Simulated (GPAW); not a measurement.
Consider wurtzite (AlN)1-x(InN)x, x = 0.125.

```xyz
16
Lattice="6.3323 0.0000 0.0000 0.0000 5.4839 0.0000 0.0000 0.0000 5.0721" Properties=species:S:1:pos:R:3 pbc="T T T"
Al    6.2878    5.4816    0.0083
N     6.1825    1.7494    0.6504
Al    6.2890    1.8060    2.5333
N     6.3179    5.4773    3.1668
In    1.5811    2.7423    0.0184
N     1.5829    4.7654    0.6449
Al    1.5823    4.6191    2.5363
N     1.5800    2.7416    2.9348
Al    3.2093    5.4811    0.0103
N     3.3106    1.7485    0.6530
Al    3.2025    1.8049    2.5356
N     3.1797    5.4754    3.1689
Al    4.7459    2.7354    0.0043
N     4.7495    4.5283    0.6231
Al    4.7484    4.5564    2.5471
N     4.7454    2.7475    3.1696
```

Absorber: atom 2, with 1 Al at 1.86 Å, 1 Al at 1.87 Å, 1 Al at 1.89 Å and 1 In at 2.09 Å (distorted tetrahedral). Method: GPAW, LDA, excited-electron core hole (neutral cell), 16-atom cell with 5.1 Å between holes, 4×4×4 k points, dipole transitions, Gaussian full width 0.9 eV up to 4 eV, rising linearly to 3.5 eV at 25 eV.

Q: Where do the maxima of the N K edge fall?

Main maxima up to 24 eV above the zero (height): 2.9 eV (1.63), 6.0 eV (1.86), 7.8 eV (1.97) and 22.1 eV (1.09). A K edge sees empty p states on the absorber. The total-energy difference is 402.69 eV. One term is added: -7.76 eV, since the hole is spin-paired here and a spin-polarised one costs that much less in the free atom (computed apart). The photon energy is then 394.93 eV. The functional leaves an error in such absolute values: in the free atom LDA prices this hole 3.5 eV below PBE (computed apart), and PBE is itself good to a few eV.

The N K spectrum (energy from the bottom of the conduction band, which holds the excited electron; intensity scaled to a mean of 1 over the first 20 eV):

```tsv
E (eV)	isotropic	ε ∥ x	ε ∥ y	ε ∥ z
-2.00	0.00	0.00	0.00	0.00
-1.25	0.00	0.00	0.00	0.00
-0.50	0.00	0.00	0.00	0.00
0.25	0.05	0.10	0.04	0.02
1.00	0.42	0.74	0.31	0.21
1.75	0.92	1.19	0.76	0.82
2.50	1.44	1.38	1.30	1.62
3.25	1.53	1.72	1.38	1.50
4.00	1.36	1.54	1.32	1.22
4.75	1.43	1.55	1.58	1.16
5.50	1.70	1.37	1.94	1.78
6.25	1.81	1.38	2.11	1.96
7.00	1.71	1.19	1.85	2.08
7.75	1.97	1.48	2.02	2.40
8.50	1.69	1.82	1.54	1.71
9.25	1.21	1.68	1.06	0.91
10.00	0.93	1.31	0.92	0.54
10.75	0.82	1.07	0.86	0.53
11.50	0.76	0.90	0.73	0.66
12.25	0.66	0.69	0.58	0.71
13.00	0.53	0.53	0.45	0.62
13.75	0.47	0.45	0.42	0.54
14.50	0.48	0.45	0.47	0.52
15.25	0.50	0.45	0.52	0.53
16.00	0.52	0.43	0.54	0.58
16.75	0.57	0.44	0.57	0.70
17.50	0.67	0.50	0.65	0.85
18.25	0.78	0.62	0.77	0.96
19.00	0.88	0.73	0.89	1.01
19.75	0.95	0.80	1.02	1.02
20.50	1.01	0.86	1.14	1.04
21.25	1.07	0.90	1.21	1.09
22.00	1.09	0.92	1.21	1.16
22.75	1.08	0.92	1.12	1.20
23.50	1.03	0.88	1.01	1.19
24.25	0.95	0.82	0.92	1.11
25.00	0.87	0.75	0.87	0.99
```

The holes are only 5.1 Å apart, so the shape is probably not converged with cell size; no larger cell was run here. The mesh is coarse (0.31 Å⁻¹ between points), so small maxima may be mesh ripples.

Run times and hardware (GPAW, LDA, Al7InN8, 16 atoms, cutoff 500 eV), all on 4 MPI ranks of Intel Xeon Platinum 8259CL at 2.50GHz (Skylake/Cascade Lake), shared host:

| run | k-mesh | spectrum's k-mesh | empty bands | core hole | wall time |
| --- | --- | --- | --- | --- | --- |
| SCF | 4×5×5 | – | – | – | 91 s |
| core-level spectrum | 3×3×3 | 4×4×4 | 92 | XCH | 2 min |

[Banner, clock and machine lines of the logs are left out without a mark of their own.]

[Logs are printed without paths, hosts, clocks, repeated set-up lines and the standing remarks that a program may print on its own settings, such as how far it seeks lower states.]

[Hosts, paths, dates, database ids (printed as entryN), source tags and the programs' standing remarks are cut or masked in the printed files.]

[Lists of maxima count a maximum above −3 eV only where it reaches 4 % of the highest in the window and stands out from its surroundings by 2 % of it (1.5 % where it reaches 55 %); shoulders and weaker maxima are passed over, and of the rest the first, up to two pre-edge ones and the few strongest are named.]
